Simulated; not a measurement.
# Simulated STM of Fe monolayer on Co(0001), started ferromagnetic

Aim: Tersoff-Hamann images and vacuum spectra of Fe monolayer on Co(0001), started ferromagnetic.

Calculated with an electronic-structure code; plane-wave DFT, PBE, built-in PAW, in the first sound run; inputs show where later runs differ.

**1. Starting point**

The cell holds 10 atoms: 8 Co and 2 Fe. Its edges and angles: a = 5.020 Å, b = 2.510 Å, c = 25.142 Å, α = 90.0°, β = 90.0°, γ = 60.0°. Vacuum lies along c.

**2. Relaxing the slab**

The structure is relaxed first, because levels and dipoles at a surface follow the positions of the outer atoms.

input.yaml

```yaml
crystal:
  lattice:
    - [5.02, 0.0, 0.0]
    - [1.255, 2.1737237635, 0.0]
    - [0.0, 0.0, 25.14244]
  atoms:
    - { symbol: Co, position: [0.0, 0.0, 0.3380737908], spin: 1.7 }
    - { symbol: Co, position: [0.5, 0.0, 0.3380737908], spin: 1.7 }
    - { symbol: Co, position: [0.33333333, 0.66666667, 0.4190368954], spin: 1.7 }
    - { symbol: Co, position: [0.83333333, 0.66666667, 0.4190368954], spin: 1.7 }
    - { symbol: Co, position: [0.0, 0.0, 0.5], spin: 1.7 }
    - { symbol: Co, position: [0.5, 0.0, 0.5], spin: 1.7 }
    - { symbol: Co, position: [0.33333333, 0.66666667, 0.5809631046], spin: 1.7 }
    - { symbol: Co, position: [0.83333333, 0.66666667, 0.5809631046], spin: 1.7 }
    - { symbol: Fe, position: [0.0, 0.0, 0.6619262092], spin: 3.0 }
    - { symbol: Fe, position: [0.5, 0.0, 0.6619262092], spin: 3.0 }
magnetization:
  spin_polarized: true
kpoints:
  mp_grid: { grid: [7, 13, 1] }
hamiltonian:
  xc: pbe
scf:
  occupations: { method: fermi_dirac, width: 0.1 }
  convergence: { dr2_threshold: 1.0e-08 }
efield:
  axis: 3
  dipole_correction: true
  ramp_position: 0.97
  ramp_width: 0.06
relax:
  f_tol: 0.015
  max_steps: 90
  constraints: [{ sites: [0, 1, 2, 3] }]
output:
  write_potential: true
  write_density: true
  volumetric_format: npy
```

The run is started by

```console
$ dft run input.yaml --threads 4 --pin off --max-ram 12288MiB --backend cpu --events-out ev --progress --plain --runs-dir out
```

Numbers of over 12 decimals in the logs are rounded to 6 here.

Output:

```text
Warning: crystal.symmetry: narrowed to the stabiliser of the k-point mesh — unitary ops 4 → 2; excluded 2 operations that carry a point of the 7×13×1 mesh (shift [0, 0, 0]) off the mesh (the run samples exactly the mesh kpoints.mp_grid names, as under crystal.symmetry.detect: false, and its converged state has the mesh's symmetry, not the crystal's; ε∞, the Born charges and the force constants of a linear response (`dielectric:` by the response, `phonons.method: dfpt`) are averaged over those of the crystal's operations that the state keeps within a tolerance, where `mesh_tensors`, `unaveraged_element` or `gamma_mean_max_change_ev_ang2` stands beside them; [rest of the remark cut]
Engine: dft, aarch64-unknown-linux-gnu
Pseudopotentials: kind: paw
Pseudopotential: Co, paw, valence charge 17, recommended cutoff 420 eV (normal), Co.paw
Pseudopotential: Fe, paw, valence charge 16, recommended cutoff 420 eV (normal), Fe.paw
Functional definition: PBE
  parameter kappa = 0.804
  parameter beta = 0.066725
  exchange = pbe_x(kappa = kappa, mu = beta*pi^2/3)
  correlation = pbe_c(beta = beta)
Crystal: 10 atoms, lattice volume = 274.357 Å³
Basis set: ecut = 420 eV, 5391 PW (Γ), exchange–correlation on 72×36×360 points (8 copies of the dense FFT grid, shifted against one another)
Bands: 113, of which v1, the nominal top of the filled ones, is band 84 counted from 1 (83 counted from 0)
Symmetry: 2 space group operations
k-points: 46 of 91 (time reversal used)
Non-local potential: Co, projectors of the file, l = 0: 3, l = 1: 2, l = 2: 3, l = 3: 1
Non-local potential: Fe, projectors of the file, l = 0: 3, l = 1: 2, l = 2: 3, l = 3: 1
PAW form: soft (Blöchl's): semilocal exchange-correlation on the pseudo side does not see the compensation charge
PAW one-centre angular grid: Co, 590 points (default); XC on 64 Gauss nodes
PAW one-centre angular grid: Fe, 590 points (default); XC on 64 Gauss nodes
Initial density: superposition of atomic densities (neutral atoms: chi_scale 0, normalization atom)
Starting moments: Σ|m| = 19.6 μB on 10 of 10 sites
Initial wavefunctions: pseudopotential atomic-orbital guess
Functional: x = pbe(κ = 0.804, μ = 0.219515), c = pbe(β = 0.066725)
SCF iter   1: F=—  HF=-49962.963226 eV  |F-HF|=—  |Δ(HF+E_count)|=         —  Δρ=5.22e-2 (↑1.39e-2 ↓5.22e-2)  dr2=1.64e1  dr2_m=1.32e0  M=19.067 μB ∫|m|=19.565 μB  β_m=1.00  ethr=3.10e-3  p=-0.000 e·Å  D=-1.15e-6 V/Å  ΔV_dip=0.00 eV  dr2_dipole=6.54e-3  V_vac-E_F(+/−)=7.54/7.54 eV  ⟨swp⟩=9.5  Hψ=50930  notcnv=0  defer=416
Mixer restart at iter 1: flushing history
efield: sawtooth ramp at fractional position 0.9700 (set: `efield.ramp_position`, or a place that a band, a saddle search or an elastic batch's reference lends), width 0.0600; the density the first Hamiltonian is built on has a dipole p = -0.000 e·Å; the dipole correction subtracts the counter field D = -1.15e-6 V/Å, which shifts the + side's vacuum level by +0.00 eV against the − side's; the planar-averaged density in the ramp window peaks in size at 1.2e-5 e/Å³
preconditioner: auto → LDOS  [metal: Δε(μ)=0.004 eV  Ē_g=7.205 eV  σ=0.100 eV  W_gap=0.01  n_scr=56 (ndim 8)  ℏωp=21.0 eV  f_vac=0.537  D(μ)=12.36/eV (n_scr^D=82)]
spin=Collinear: LDOS preconditioning applied to the charge; magnetization (m = ρ↑ − ρ↓) channel mixes plain (no charge-response kernel on spin).
SCF iter   2: F=—  HF=-49960.976215 eV  |F-HF|=—  |Δ(HF+E_count)|=    1.99e0  Δρ=1.31e-2 (↑1.31e-2 ↓8.90e-3)  dr2=1.51e0  dr2_m=1.71e-1  M=18.946 μB ∫|m|=20.046 μB  β_m=0.34  ethr=3.10e-3  p=0.010 e·Å  D=6.47e-3 V/Å  ΔV_dip=-0.16 eV  dr2_dipole=1.50e-1  V_vac-E_F(+/−)=6.42/6.58 eV  ⟨swp⟩=2.6  Hψ=17790  notcnv=0  defer=881
density mixer auto → msr1: a metal under ldos (density of states about μ 3.30 of a free-electron gas's, 56 screened modes)
SCF iter   3: F=—  HF=-49963.964191 eV  |F-HF|=—  |Δ(HF+E_count)|=    2.99e0  Δρ=6.18e-3 (↑5.64e-3 ↓6.18e-3)  dr2=5.03e-1  dr2_m=5.19e-2  M=18.862 μB ∫|m|=20.104 μB  β_m=0.48  ethr=8.99e-4  p=0.009 e·Å  D=5.76e-3 V/Å  ΔV_dip=-0.14 eV  dr2_dipole=1.14e-1  V_vac-E_F(+/−)=5.87/6.01 eV  ⟨swp⟩=2.8  Hψ=17103  notcnv=0  defer=899
SCF iter   4: F=—  HF=-49966.439324 eV  |F-HF|=—  |Δ(HF+E_count)|=    2.48e0  Δρ=4.89e-3 (↑4.89e-3 ↓4.15e-3)  dr2=2.63e-1  dr2_m=1.36e-2  M=18.717 μB ∫|m|=20.144 μB  β_m=0.58  ethr=3.00e-4  p=0.007 e·Å  D=4.40e-3 V/Å  ΔV_dip=-0.11 eV  dr2_dipole=4.70e-2  V_vac-E_F(+/−)=5.24/5.35 eV  ⟨swp⟩=2.4  Hψ=16555  notcnv=0  defer=905
SCF iter   5: F=—  HF=-49966.949450 eV  |F-HF|=—  |Δ(HF+E_count)|=         —  Δρ=3.21e-3 (↑2.83e-3 ↓3.21e-3)  dr2=4.67e-2  dr2_m=1.34e-2  M=18.519 μB ∫|m|=19.977 μB  β_m=0.58  ethr=1.57e-4  p=0.003 e·Å  D=1.97e-3 V/Å  ΔV_dip=-0.05 eV  dr2_dipole=2.37e-3  V_vac-E_F(+/−)=5.06/5.11 eV  ⟨swp⟩=2.4  Hψ=20039  notcnv=0  defer=921
SCF iter   6: F=—  HF=-49966.975797 eV  |F-HF|=—  |Δ(HF+E_count)|=   2.63e-2  Δρ=1.91e-3 (↑1.91e-3 ↓1.49e-3)  dr2=1.31e-2  dr2_m=4.55e-3  M=18.452 μB ∫|m|=19.933 μB  β_m=0.69  ethr=2.78e-5  p=0.003 e·Å  D=1.96e-3 V/Å  ΔV_dip=-0.05 eV  dr2_dipole=1.73e-3  V_vac-E_F(+/−)=5.00/5.05 eV  ⟨swp⟩=2.9  Hψ=22812  notcnv=0  defer=928
SCF iter   7: F=—  HF=-49966.977051 eV  |F-HF|=—  |Δ(HF+E_count)|=   1.25e-3  Δρ=1.16e-3 (↑1.15e-3 ↓1.16e-3)  dr2=1.22e-2  dr2_m=5.32e-4  M=18.443 μB ∫|m|=19.940 μB  β_m=0.68  ethr=7.78e-6  p=0.005 e·Å  D=3.41e-3 V/Å  ΔV_dip=-0.09 eV  dr2_dipole=3.47e-6  V_vac-E_F(+/−)=4.95/5.03 eV  ⟨swp⟩=2.6  Hψ=19180  notcnv=0  defer=922
SCF iter   8: F=—  HF=-49966.976770 eV  |F-HF|=—  |Δ(HF+E_count)|=   2.81e-4  Δρ=5.21e-4 (↑5.08e-4 ↓5.21e-4)  dr2=8.59e-4  dr2_m=4.11e-4  M=18.426 μB ∫|m|=19.936 μB  β_m=0.59  ethr=7.29e-6  p=0.006 e·Å  D=3.96e-3 V/Å  ΔV_dip=-0.10 eV  dr2_dipole=5.89e-5  V_vac-E_F(+/−)=4.90/4.99 eV  ⟨swp⟩=2.0  Hψ=14527  notcnv=0  defer=939
SCF iter   9: F=—  HF=-49966.976633 eV  |F-HF|=—  |Δ(HF+E_count)|=   1.37e-4  Δρ=1.96e-4 (↑1.40e-4 ↓1.96e-4)  dr2=6.95e-5  dr2_m=5.12e-5  M=18.416 μB ∫|m|=19.932 μB  β_m=0.79  ethr=5.11e-7  p=0.007 e·Å  D=4.48e-3 V/Å  ΔV_dip=-0.11 eV  dr2_dipole=4.09e-8  V_vac-E_F(+/−)=4.87/4.99 eV  ⟨swp⟩=2.5  Hψ=18553  notcnv=0  defer=944
SCF iter  10: F=—  HF=-49966.976696 eV  |F-HF|=—  |Δ(HF+E_count)|=   6.37e-5  Δρ=1.22e-4 (↑1.13e-4 ↓1.22e-4)  dr2=1.19e-4  dr2_m=2.66e-6  M=18.417 μB ∫|m|=19.933 μB  β_m=0.79  ethr=4.14e-8  p=0.007 e·Å  D=4.82e-3 V/Å  ΔV_dip=-0.12 eV  dr2_dipole=2.60e-5  V_vac-E_F(+/−)=4.86/4.98 eV  ⟨swp⟩=2.8  Hψ=17788  notcnv=0  defer=945
[...]
SCF iter   5: F=—  HF=-49967.003865 eV  |F-HF|=—  |Δ(HF+E_count)|=   4.63e-5  Δρ=1.08e-4 (↑4.37e-5 ↓1.08e-4)  dr2=8.30e-5  dr2_m=9.13e-6  M=18.474 μB ∫|m|=19.998 μB  β_m=0.72  ethr=3.01e-7  p=0.007 e·Å  D=4.50e-3 V/Å  ΔV_dip=-0.11 eV  dr2_dipole=3.84e-5  V_vac-E_F(+/−)=4.87/4.99 eV  ⟨swp⟩=2.3  Hψ=13689  notcnv=0  defer=958
SCF iter   6: F=—  HF=-49967.003921 eV  |F-HF|=—  |Δ(HF+E_count)|=   5.53e-5  Δρ=1.01e-4 (↑9.30e-5 ↓1.01e-4)  dr2=5.49e-5  dr2_m=3.10e-6  M=18.473 μB ∫|m|=19.998 μB  β_m=0.60  ethr=4.94e-8  p=0.006 e·Å  D=4.26e-3 V/Å  ΔV_dip=-0.11 eV  dr2_dipole=1.50e-7  V_vac-E_F(+/−)=4.88/4.99 eV  ⟨swp⟩=3.1  Hψ=21662  notcnv=0  defer=958
SCF iter   7: F=—  HF=-49967.003907 eV  |F-HF|=—  |Δ(HF+E_count)|=   1.32e-5  Δρ=4.11e-5 (↑2.80e-5 ↓4.11e-5)  dr2=8.23e-6  dr2_m=1.91e-6  M=18.473 μB ∫|m|=19.998 μB  β_m=0.65  ethr=3.27e-8  p=0.006 e·Å  D=4.24e-3 V/Å  ΔV_dip=-0.11 eV  dr2_dipole=4.58e-7  V_vac-E_F(+/−)=4.88/4.99 eV  ⟨swp⟩=2.0  Hψ=17095  notcnv=0  defer=958
SCF iter   8: F=—  HF=-49967.003908 eV  |F-HF|=—  |Δ(HF+E_count)|=   8.28e-7  Δρ=1.50e-5 (↑1.50e-5 ↓1.31e-5)  dr2=3.29e-6  dr2_m=1.48e-7  M=18.473 μB ∫|m|=19.998 μB  β_m=0.58  ethr=4.90e-9  p=0.006 e·Å  D=4.19e-3 V/Å  ΔV_dip=-0.11 eV  dr2_dipole=1.45e-6  V_vac-E_F(+/−)=4.88/4.99 eV  ⟨swp⟩=2.3  Hψ=15493  notcnv=0  defer=958
SCF iter   9: F=—  HF=-49967.003908 eV  |F-HF|=—  |Δ(HF+E_count)|=   1.99e-9  Δρ=5.36e-6 (↑3.02e-6 ↓5.36e-6)  dr2=1.29e-6  dr2_m=1.38e-8  M=18.473 μB ∫|m|=19.998 μB  β_m=0.54  ethr=1.96e-9  p=0.006 e·Å  D=4.16e-3 V/Å  ΔV_dip=-0.10 eV  dr2_dipole=5.26e-7  V_vac-E_F(+/−)=4.88/4.99 eV  ⟨swp⟩=2.2  Hψ=14057  notcnv=0  defer=958
SCF iter  10: F=—  HF=-49967.003908 eV  |F-HF|=—  |Δ(HF+E_count)|=   6.89e-8  Δρ=4.31e-6 (↑2.77e-6 ↓4.31e-6)  dr2=9.85e-8  dr2_m=5.06e-9  M=18.473 μB ∫|m|=19.998 μB  β_m=0.49  ethr=7.68e-10  p=0.006 e·Å  D=4.14e-3 V/Å  ΔV_dip=-0.10 eV  dr2_dipole=4.21e-9  V_vac-E_F(+/−)=4.88/4.99 eV  ⟨swp⟩=1.7  Hψ=12296  notcnv=0  defer=958
SCF iter  11: F=—  HF=-49967.003908 eV  |F-HF|=—  |Δ(HF+E_count)|=   1.97e-8  Δρ=1.48e-6 (↑1.48e-6 ↓7.62e-7)  dr2=1.67e-8  dr2_m=1.77e-9  M=18.473 μB ∫|m|=19.998 μB  β_m=0.53  ethr=5.86e-11  p=0.006 e·Å  D=4.14e-3 V/Å  ΔV_dip=-0.10 eV  dr2_dipole=2.71e-9  V_vac-E_F(+/−)=4.88/4.99 eV  ⟨swp⟩=2.6  Hψ=15866  notcnv=0  defer=958
SCF iter  12: F=—  HF=-49967.003908 eV  |F-HF|=—  |Δ(HF+E_count)|=   8.12e-9  Δρ=8.77e-7 (↑7.75e-7 ↓8.77e-7)  dr2=7.39e-9  dr2_m=4.21e-10  M=18.473 μB ∫|m|=19.998 μB  β_m=0.48  ethr=9.97e-12  p=0.006 e·Å  D=4.13e-3 V/Å  ΔV_dip=-0.10 eV  dr2_dipole=3.00e-9  V_vac-E_F(+/−)=4.88/4.99 eV  ⟨swp⟩=2.4  Hψ=15691  notcnv=0  defer=958
SCF iter  13: F=-49967.003908 eV  HF=-49967.003908 eV  |F-HF|=4.47e-9  |Δ(HF+E_count)|=   3.57e-9  Δρ=7.77e-7 (↑2.59e-7 ↓7.77e-7)  dr2=7.32e-9  dr2_m=5.43e-10  M=18.473 μB ∫|m|=19.998 μB  ethr=4.40e-12  p=0.006 e·Å  D=4.13e-3 V/Å  ΔV_dip=-0.10 eV  dr2_dipole=2.33e-9  V_vac-E_F(+/−)=4.88/4.99 eV  ⟨swp⟩=6.8  Hψ=61052  notcnv=0
SCF 3 converged in 13 iterations: F = -49967.003908 eV  dr2 = 7.32e-9
relax step   3: F+E_penalty+E_count = -49967.00390831 eV  Δ(F+E_penalty+E_count) = -1.020e-2 eV  max|allowed force component| = 1.316e-2 eV/Å  Δτ_max = 0.0348 Å  (13 SCF iters, accepted)
NSCF: frozen V_eff on 46 k-points
the band table was solved once a step of the walk had ended and its energy, with any forces and stress, was formed, with the checks that follow a solve (57347 applications of the Hamiltonian). They found nothing against the state; the energy, forces and stress were not computed again (output.eigenvalues in the input reference)
WARN: The output density's exchange-correlation potential varies sharply where the density is thin. Do not read a vacuum level from v_tot or v_xc, or from such a field of the output density. On a cell that repeats whose density bears no net charge and no dipole along the vacuum's axis use v_es (v_loc + v_h of the components); under efield.dipole_correction with no amplitude use v_es + v_field, which holds any externa [...]
SCF converged after 13 iterations
Magnetization: 18.4729 μB (93.2364 up, 74.7636 down)
Absolute magnetization: 20.0024 μB (∫|ρ↑−ρ↓|, with the PAW one-centre terms)
Spin contamination: 0.3722 ħ² per cell (⟨S²⟩ above its minimum at these occupations)
Per-site moments (μB) at R_I (Å): [(1.811982, 1.030734), (1.811982, 1.030734), (1.730938, 1.026994), (1.730938, 1.026994), (1.672888, 1.013842), (1.672888, 1.013842), (1.718136, 1.013842), (1.718136, 1.013842), (2.588445, 1.035375), (2.588445, 1.035375)]
Free energy (F): -49967.003908 eV
Harris-Foulkes:  -49967.003908 eV  (|F-HF|=4.47e-9)
Internal energy: -49966.638174 eV  (E = F + TS)
E sigma→0 (E₀):  -49966.821041 eV
Entropy (-TS):   -0.365734 eV (-36.573 meV/atom)
Fermi energy:    4.603658 eV
Dipole field:    D = 0.004071 V/Å  (p = 0.006172 e·Å, saw-weighted, corrected)
Work function:   Φ+ = 4.8852 eV   Φ− = 4.9876 eV
Levels:          The Fermi level and band energies are counted from a zero that moves with the ramp; work functions are not
--- Per-component energies (eV) ---
  E_band       = -4727.156487
  E_kinetic    = 4317.399126
  E_local      = -385944.868005  (includes V_loc(G=0)·N_el)
  E_nonlocal   = 4082.974121
  E_hartree    = 189635.117698
  E_xc         = -1499.590536
  E_vxc        = -1933.783955  (∫ρ·V_xc dr)
  E_paw        = -14861.660504  (= ΣΔE_a)
  E_vpaw       = -4519.190093  (= ΣTr[D̂ρ^β])
  E_aug_tail   = 0.002230  (compensation charges beyond the density's cutoff)
  E_efield     = 0.000013  (sawtooth field / dipole correction)
  E_vefield    = 0.043153  (∫n·V_field dr)
  E_ewald      = 154303.987683
  E_smearing   = -0.365734  (= −TS)
  E_closure    = -0.000000  (closes the sum)
  Σ components = -49967.003908   (vs F -49967.003908, Δ=0.00e0)
--- Forces (eV/Å), atoms counted from 1 ---
  atom   1  Co    -0.00002517     0.00071683     0.44893193
  atom   2  Co    -0.00002517     0.00071683     0.44893193
  atom   3  Co     0.00048578    -0.00136378    -0.45427415
  atom   4  Co     0.00048578    -0.00136378    -0.45427415
  atom   5  Co    -0.00055706     0.00087885    -0.00736840
  atom   6  Co    -0.00055706     0.00087885    -0.00736840
  atom   7  Co    -0.00023307    -0.00045987     0.01315781
  atom   8  Co    -0.00023307    -0.00045987     0.01315781
  atom   9  Fe     0.00032942     0.00022812    -0.00044014
  atom  10  Fe     0.00032942     0.00022812    -0.00044014
  max |Σ_I F_I| component: 1.41e-5 eV/Å
--- Band table (eV; the first three rows and the last of 92) ---
  k-point 0 ↑: bands = [... 80 lower, 3.4816, 3.4823, 3.5724, 3.6401, 3.6430, 3.7246, 3.7797, 3.7820, ... 25 higher]
  k-point 1 ↑: bands = [... 80 lower, 3.3207, 3.3289, 3.4275, 3.4707, 3.5008, 3.6452, 3.6935, 3.7603, ... 25 higher]
  k-point 2 ↑: bands = [... 80 lower, 2.9786, 3.1086, 3.2195, 3.3638, 3.4364, 3.4426, 3.4817, 3.6523, ... 25 higher]
  k-point 45 ↓: bands = [... 80 lower, 4.9701, 4.9910, 5.0886, 5.1159, 5.1684, 5.1872, 5.3956, 5.4055, ... 25 higher]
--- Relaxed structure (3 steps of the walk, 3 accepted, 0 SCFs on fresh bases) ---
  F+E_penalty+E_count = -49967.00390831 eV   max|allowed force component| = 1.316e-2 eV/Å
  atoms:
    - { symbol: Co, position: [0.0, 0.0, 0.338074] }
    - { symbol: Co, position: [0.500000, 0.0, 0.338074] }
    - { symbol: Co, position: [0.333333, 0.66666667, 0.419037] }
    - { symbol: Co, position: [0.833333, 0.66666667, 0.419037] }
    - { symbol: Co, position: [-0.000522292, 0.000979573, 0.499618] }
    - { symbol: Co, position: [0.499478, 0.000979573, 0.499618] }
    - { symbol: Co, position: [0.332828, 0.667490, 0.578583] }
    - { symbol: Co, position: [0.832828, 0.667490, 0.578583] }
    - { symbol: Fe, position: [-0.000407027, 0.000839486, 0.661814] }
    - { symbol: Fe, position: [0.499593, 0.000839486, 0.661814] }
```

Run time: 8.3 min. Hardware: 4 threads of Arm Neoverse V1, shared host; peak memory 2.3 GiB; 33 min of CPU time.

The steps of the relaxation:

```csv
step,energy less that of the first step (eV),largest force component (eV/Å)
1,0.0000,0.4955
2,-0.0170,0.3087
3,-0.0272,0.0132
```

The atoms that moved most (Å):

```csv
atom,dx,dy,dz,length
Co7,-0.002,0.002,-0.060,0.060
Co8,-0.002,0.002,-0.060,0.060
Co5,-0.001,0.002,-0.010,0.010
Co6,-0.001,0.002,-0.010,0.010
```

Numbers from this step:

```yaml
energy_at_zero_smearing: -49966.8210 eV
total_moment: 18.47 μB
work_function_upper_face: 4.885 eV
work_function_lower_face: 4.988 eV
dipole_along_the_normal: 0.006172 e·Å
step_between_the_vacuum_levels: -0.1024 eV
```

Site moment by atom:

```csv
atom,site moment (μB)
Co1,1.81
Co2,1.81
Co3,1.73
Co4,1.73
Co5,1.67
Co6,1.67
Co7,1.72
Co8,1.72
Fe9,2.59
Fe10,2.59
```

The relaxation took 3 steps and lowered the energy by 0.027 eV; the largest force on the free atoms ends at 0.013 eV/Å.

The work function of the upper face is 4.89 eV.

[end of part 1 of 3]

[Logs are printed without paths, hosts, clocks, repeated set-up lines and the standing remarks that a program may print on its own settings, such as how far it seeks lower states.]

[Hosts, paths, dates, database ids (printed as entryN), source tags and the programs' standing remarks are cut or masked in the printed files.]
